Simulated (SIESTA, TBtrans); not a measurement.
# 5 atomic layers of AlAs(001), As-terminated, between Fe(100) leads (relaxed at zero bias, lead layers held): electron transport, part 2 of 4

A study of how the conductance of 5 atomic layers of AlAs(001), As-terminated, between Fe(100) leads (relaxed at zero bias, lead layers held) changes with the level of theory. The current runs along the third cell vector; the first and last atoms are layers of the leads.

SIESTA 5.4.2 and TBtrans 5.4.2; PBE, numerical atomic orbitals (DZP), PseudoDojo norm-conserving files converted to PSML; other levels are named step by step (the session's first sound run).

So far. Step 2 (Relaxation with the leads held): The path lists 4 of the run's 5 geometries; the energy of the last one is missing from the table. From the first geometry to the last the energy changes by -0.0787 eV. Step 3 (One principal layer of the lead): SIESTA lists orbital radii in bohr. The longest on the lead's atoms, 6.58 bohr, is 3.48 Å, so two such orbitals overlap up to 6.96 Å; the nearest atoms of layers two apart are 10.11 Å apart.

### 4. Self-consistent junction, 0 V, case PBE, DZP, periodic

This step: PBE, numerical atomic orbitals (DZP), PseudoDojo norm-conserving files converted to PSML; periodic run of the junction (SIESTA 5.4.2).

System of this step: 5 atomic layers of AlAs(001), As-terminated, between Fe(100) leads as built, then relaxed. The cell holds 39 atoms: 34 Fe, 3 As and 2 Al. Its edges and angles: a = 4.002 Å, b = 4.002 Å, c = 31.722 Å, α = 90.0°, β = 90.0°, γ = 90.0°. Regions: left electrode layer, 12 atoms (12 Fe); scattering region, 15 atoms (10 Fe, 3 As and 2 Al); right electrode layer, 12 atoms (12 Fe). The structure's axis is c.

The junction runs as a periodic cell, and its Hamiltonian is saved for the transmission.

File DEV.fdf:

```
SystemLabel DEV
NumberOfAtoms 39
NumberOfSpecies 3
%block ChemicalSpeciesLabel
  1 26 Fe
  2 33 As
  3 13 Al
%endblock ChemicalSpeciesLabel
LatticeConstant 1.0 Ang
%block LatticeVectors
  4.002224 0.000000 0.000000
  0.000000 4.002224 0.000000
  0.000000 0.000000 31.721556
%endblock LatticeVectors
AtomicCoordinatesFormat Ang
%block AtomicCoordinatesAndAtomicSpecies
  0.000000 0.000000 0.707500 1
  2.001112 2.001112 0.707500 1
  2.001112 0.000000 2.122500 1
  0.000000 2.001112 2.122500 1
  0.000000 0.000000 3.537500 1
  2.001112 2.001112 3.537500 1
  2.001112 0.000000 4.952500 1
  0.000000 2.001112 4.952500 1
  0.000000 0.000000 6.367500 1
  2.001112 2.001112 6.367500 1
  2.001112 0.000000 7.782500 1
  0.000000 2.001112 7.782500 1
  -0.000000 0.000000 9.193464 1
  2.001112 2.001112 9.190571 1
  2.001112 -0.000000 10.604422 1
  -0.000000 2.001112 10.661468 1
  0.000000 0.000000 12.189217 2
  2.001112 -0.000000 13.715158 3
  2.001112 2.001112 15.152820 2
  -0.000000 2.001112 16.591012 3
  0.000000 -0.000000 18.117069 2
  2.001112 0.000000 19.645493 1
  0.000000 2.001112 19.703621 1
  0.000000 -0.000000 21.115568 1
  2.001112 2.001112 21.118817 1
  2.001112 0.000000 22.529663 1
  -0.000000 2.001112 22.531880 1
  0.000000 0.000000 23.939056 1
  2.001112 2.001112 23.939056 1
  2.001112 0.000000 25.354056 1
  0.000000 2.001112 25.354056 1
  0.000000 0.000000 26.769056 1
  2.001112 2.001112 26.769056 1
  2.001112 0.000000 28.184056 1
  0.000000 2.001112 28.184056 1
  0.000000 0.000000 29.599056 1
  2.001112 2.001112 29.599056 1
  2.001112 0.000000 31.014056 1
  0.000000 2.001112 31.014056 1
%endblock AtomicCoordinatesAndAtomicSpecies
%block DM.InitSpin
  1 2.50
  2 2.50
  3 2.50
  4 2.50
  5 2.50
  6 2.50
  7 2.50
  8 2.50
  9 2.50
  10 2.50
  11 2.50
  12 2.50
  13 2.50
  14 2.50
  15 2.50
  16 2.50
  22 2.50
  23 2.50
  24 2.50
  25 2.50
  26 2.50
  27 2.50
  28 2.50
  29 2.50
  30 2.50
  31 2.50
  32 2.50
  33 2.50
  34 2.50
  35 2.50
  36 2.50
  37 2.50
  38 2.50
  39 2.50
%endblock DM.InitSpin
XC.Functional GGA
XC.Authors PBE
PAO.BasisSize DZP
PAO.EnergyShift 0.01 Ry
PAO.SplitNorm 0.15
Mesh.Cutoff 300 Ry
ElectronicTemperature 300 K
Spin polarized
MaxSCFIterations 200
SCF.MustConverge true
SCF.DM.Tolerance 0.0001
SCF.H.Tolerance 0.001 eV
SCF.Mixer.Method Pulay
SCF.Mixer.Weight 0.05
SCF.Mixer.History 10
WriteMullikenPop 1
%block kgrid.MonkhorstPack
  6 0 0 0.0
  0 6 0 0.0
  0 0 2 0.0
%endblock kgrid.MonkhorstPack
%block TS.Elecs
  Left
  Right
%endblock TS.Elecs
%block TS.Elec.Left
  HS ELEC.TSHS
  DM-init bulk
  chemical-potential Left
  semi-inf-direction -A3
  electrode-position 1
  bulk true
  Eta 0.0001 eV
  Out-of-core true
  tbt.Out-of-core false
%endblock TS.Elec.Left
%block TS.Elec.Right
  HS ELEC.TSHS
  DM-init bulk
  chemical-potential Right
  semi-inf-direction +A3
  electrode-position end -1
  bulk true
  Eta 0.0001 eV
  Out-of-core true
  tbt.Out-of-core false
%endblock TS.Elec.Right
%block TS.ChemPots
  Left
  Right
%endblock TS.ChemPots
%block TS.ChemPot.Left
  mu V/2
  contour.eq
    begin
      C-Left
      T-Left
    end
%endblock TS.ChemPot.Left
%block TS.Contour.C-Left
  part circle
  from -110.0 eV + V/2 to -10 kT + V/2
  points 40
  method g-legendre
%endblock TS.Contour.C-Left
%block TS.Contour.T-Left
  part tail
  from prev to inf
  points 10
  method g-fermi
%endblock TS.Contour.T-Left
%block TS.ChemPot.Right
  mu -V/2
  contour.eq
    begin
      C-Right
      T-Right
    end
%endblock TS.ChemPot.Right
%block TS.Contour.C-Right
  part circle
  from -110.0 eV - V/2 to -10 kT - V/2
  points 40
  method g-legendre
%endblock TS.Contour.C-Right
%block TS.Contour.T-Right
  part tail
  from prev to inf
  points 10
  method g-fermi
%endblock TS.Contour.T-Right
TS.Elecs.Neglect.Principal true
TS.Contours.Eq.Pole 2.5 eV
%block TS.Contours.nEq
  neq
%endblock TS.Contours.nEq
%block TS.Contour.nEq.neq
  part line
  from -|V|/2 - 5 kT to |V|/2 + 5 kT
  delta 0.02 eV
  method mid-rule
%endblock TS.Contour.nEq.neq
Diag.ParallelOverK true
SaveElectrostaticPotential true
DM.UseSaveDM true
SolutionMethod diagon
TS.HS.Save true
```

Started as:

```
$ OMP_NUM_THREADS=1 mpirun -n 8 siesta DEV.fdf > periodic.scf0.out
```

Output:

```text
[set-up: chosen lines alone; mixer, timer, moment and ruler lines and repeats of a warning are left out throughout]
                           *  WELCOME TO SIESTA  *
reinit: Reading from file DEV.fdf
reinit: System Label: DEV
Semicore shell(s) with  8 electrons included in the valence for Fe
Semicore shell(s) with 10 electrons included in the valence for As
# WARNING: This information might be incomplete!
siesta: System type = bulk
initatomlists: Number of atoms, orbitals, and projectors:     39   726   702
redata: Spin configuration                          = collinear
redata: Mesh Cutoff                                 =   300.0000 Ry
redata: Max. number of SCF Iter                     =      200
Total number of electrons:   595.000000
siesta: k-grid: Number of k-points = 46
Attempting to read DM from file... Failed...
InitMesh: MESH = 48 x 48 x 360 = 829440
InitMesh: Mesh cutoff (required, used) =   300.000   355.957 Ry
[...]
iscf     Eharris(eV)        E_KS(eV)     FreeEng(eV)     dDmax    Ef(eV) dHmax(eV)
   scf:    1  -124187.983655  -124574.847876  -124574.922902  0.508628 -2.226187 27.201734
   scf:    2  -123412.900937  -124234.161065  -124234.240957  0.205962 -2.799437116.270627
   scf:    3  -123278.716017  -124385.527851  -124385.603891  0.316957 -2.784781113.746338
   scf:    4  -124641.039180  -124608.664565  -124608.740106  0.096144 -2.996255 41.295764
   scf:    5  -124431.837873  -124585.026839  -124585.109986  0.204166 -3.148717 63.881797
   scf:    6  -124652.348784  -124663.640926  -124663.735817  0.163220 -3.256778 18.143718
   scf:    7  -124672.996063  -124676.341502  -124676.436634  0.105697 -3.703249 28.913272
   scf:    8  -124688.737379  -124692.396531  -124692.495172  0.084386 -3.954813 19.370977
   scf:    9  -124710.251381  -124707.527842  -124707.630523  0.066896 -4.389895  3.176537
   scf:   10  -124708.131326  -124708.192472  -124708.296406  0.029001 -4.395760  3.406324
   scf:   11  -124708.465532  -124708.375450  -124708.480015  0.002941 -4.394621  1.858640
   scf:   12  -124708.430605  -124708.410079  -124708.514457  0.004073 -4.396004  1.659072
   scf:   13  -124708.531355  -124708.474204  -124708.578115  0.005080 -4.400080  1.238780
   scf:   14  -124708.776656  -124708.629727  -124708.731417  0.010662 -4.408200  0.469381
   scf:   15  -124708.684262  -124708.657180  -124708.758244  0.002449 -4.406943  0.383504
   scf:   16  -124708.746413  -124708.705430  -124708.804852  0.005994 -4.403286  0.721474
   scf:   17  -124708.821157  -124708.764485  -124708.862909  0.007358 -4.405025  0.267455
   scf:   18  -124708.792460  -124708.780719  -124708.878791  0.004182 -4.398563  0.213288
   scf:   19  -124708.797023  -124708.789915  -124708.887763  0.002424 -4.400271  0.185570
   scf:   20  -124708.800032  -124708.795363  -124708.893008  0.002121 -4.399686  0.087621
   scf:   21  -124708.796353  -124708.795963  -124708.893601  0.000285 -4.399429  0.101113
   scf:   22  -124708.800992  -124708.798535  -124708.896017  0.001094 -4.400647  0.134068
   scf:   23  -124708.802307  -124708.800525  -124708.897954  0.000770 -4.401287  0.090012
   scf:   24  -124708.802131  -124708.801414  -124708.898785  0.000596 -4.401277  0.108439
   scf:   25  -124708.802674  -124708.802123  -124708.899456  0.000533 -4.401161  0.071958
   scf:   26  -124708.804076  -124708.803110  -124708.900416  0.001034 -4.399460  0.049707
   scf:   27  -124708.804271  -124708.803677  -124708.900943  0.000539 -4.398491  0.039271
   scf:   28  -124708.804757  -124708.804185  -124708.901393  0.000873 -4.397845  0.029139
   scf:   29  -124708.804535  -124708.804358  -124708.901564  0.000517 -4.397560  0.034246
   scf:   30  -124708.804418  -124708.804390  -124708.901587  0.000141 -4.397692  0.032116
   scf:   31  -124708.804476  -124708.804433  -124708.901630  0.000133 -4.397625  0.027132
   scf:   32  -124708.804579  -124708.804505  -124708.901695  0.000229 -4.397595  0.022729
   scf:   33  -124708.804685  -124708.804596  -124708.901808  0.000365 -4.397636  0.023523
   scf:   34  -124708.804917  -124708.804745  -124708.901975  0.000705 -4.397374  0.022132
   scf:   35  -124708.804821  -124708.804782  -124708.901993  0.000338 -4.397067  0.014792
   scf:   36  -124708.804795  -124708.804790  -124708.902005  0.000064 -4.397189  0.011130
   scf:   37  -124708.804802  -124708.804796  -124708.902015  0.000045 -4.397133  0.011028
   scf:   38  -124708.805013  -124708.804885  -124708.902143  0.000901 -4.396590  0.008914
   scf:   39  -124708.804913  -124708.804900  -124708.902188  0.000384 -4.396617  0.005973
   scf:   40  -124708.804915  -124708.804906  -124708.902208  0.000205 -4.396581  0.004324
   scf:   41  -124708.804910  -124708.804908  -124708.902222  0.000129 -4.396686  0.003996
   scf:   42  -124708.804906  -124708.804907  -124708.902228  0.000071 -4.396692  0.004570
   scf:   43  -124708.804910  -124708.804904  -124708.902253  0.000433 -4.396492  0.003411
   scf:   44  -124708.804892  -124708.804898  -124708.902259  0.000120 -4.396522  0.002760
   scf:   45  -124708.804905  -124708.804902  -124708.902257  0.000067 -4.396480  0.003777
   scf:   46  -124708.804884  -124708.804893  -124708.902262  0.000146 -4.396408  0.002727
   scf:   47  -124708.804889  -124708.804891  -124708.902262  0.000076 -4.396443  0.001557
   scf:   48  -124708.804886  -124708.804888  -124708.902261  0.000066 -4.396471  0.001295
   scf:   49  -124708.804885  -124708.804887  -124708.902262  0.000036 -4.396472  0.001362
   scf:   50  -124708.804882  -124708.804884  -124708.902264  0.000123 -4.396447  0.000997
   scf:   51  -124708.804882  -124708.804883  -124708.902265  0.000054 -4.396471  0.000848
SCF Convergence by DM+H criterion
max |DM_out - DM_in|         :     0.0000539385
max |H_out - H_in|      (eV) :     0.0008480034
SCF cycle converged after 51 iterations
[...]
siesta: E_KS(eV) =          -124708.8049
[...]
Max    0.286592    constrained
[...]
[... cut ...]
[...]
siesta: Final energy (eV):
siesta:  Band Struct. =  -21085.632197
siesta:       Kinetic =   59607.747428
siesta:       Hartree =  162544.707696
siesta:         Edftu =       0.000000
siesta:       Eso     =       0.000000
siesta:    Ext. field =       0.000000
siesta:         Exch. =  -17461.862037
siesta:         Corr. =    -998.787359
siesta:     Bulk bias =       0.000000
siesta:   Exch.-corr. =  -18460.649395
siesta:  Ion-electron = -387885.118265
siesta:       Ion-ion =   59484.507654
siesta:       Ekinion =       0.000000
siesta: D3 dispersion =       0.000000
siesta:         Total = -124708.804883
siesta:         Fermi =      -4.396471
[...]
WARNING: BASIS_ENTHALPY and BASIS_HARRIS_ENTHALPY files are deprecated. They will be removed in future releases.
[...]
Job completed
Job completed
```

Run time: 18 min. Hardware: 8 MPI ranks of Arm Neoverse V1, shared host; peak memory 2.9 GiB.

This step gave:

```yaml
free_energy: -124708.9023 eV
fermi_energy: -4.396 eV
orbitals: 726
```

Mulliken moment by element, in μB:

```
element  atoms   mean  spread (r.m.s.)  least  largest
     Fe     34   2.30             0.15   2.19     2.69
     As      3  -0.06             0.05  -0.09     0.01
     Al      2   0.04             0.00   0.04     0.04
```

The atoms farthest from the mean of their element:

```
atom        x, y, z (Å)  Mulliken moment (μB)
Fe23  0.00, 2.00, 19.70                  2.69
Fe15  2.00, 0.00, 10.60                  2.69
Fe22  2.00, 0.00, 19.65                  2.66
Fe16  0.00, 2.00, 10.66                  2.66
Fe25  2.00, 2.00, 21.12                  2.44
Fe14   2.00, 2.00, 9.19                  2.44
Fe38  2.00, 0.00, 31.01                  2.19
Fe39  0.00, 2.00, 31.01                  2.19
```

This run is periodic; the leads' self-energies come in only at the next step.

(Continued in part 3 of 4.)

[Logs are printed without paths, hosts, clocks, repeated set-up lines and the standing remarks that a program may print on its own settings, such as how far it seeks lower states.]

[Hosts, paths, dates, database ids (printed as entryN), source tags and the programs' standing remarks are cut or masked in the printed files.]

[The hand estimate by Mott's formula is printed only where it lies within 25 % of the full integral.]
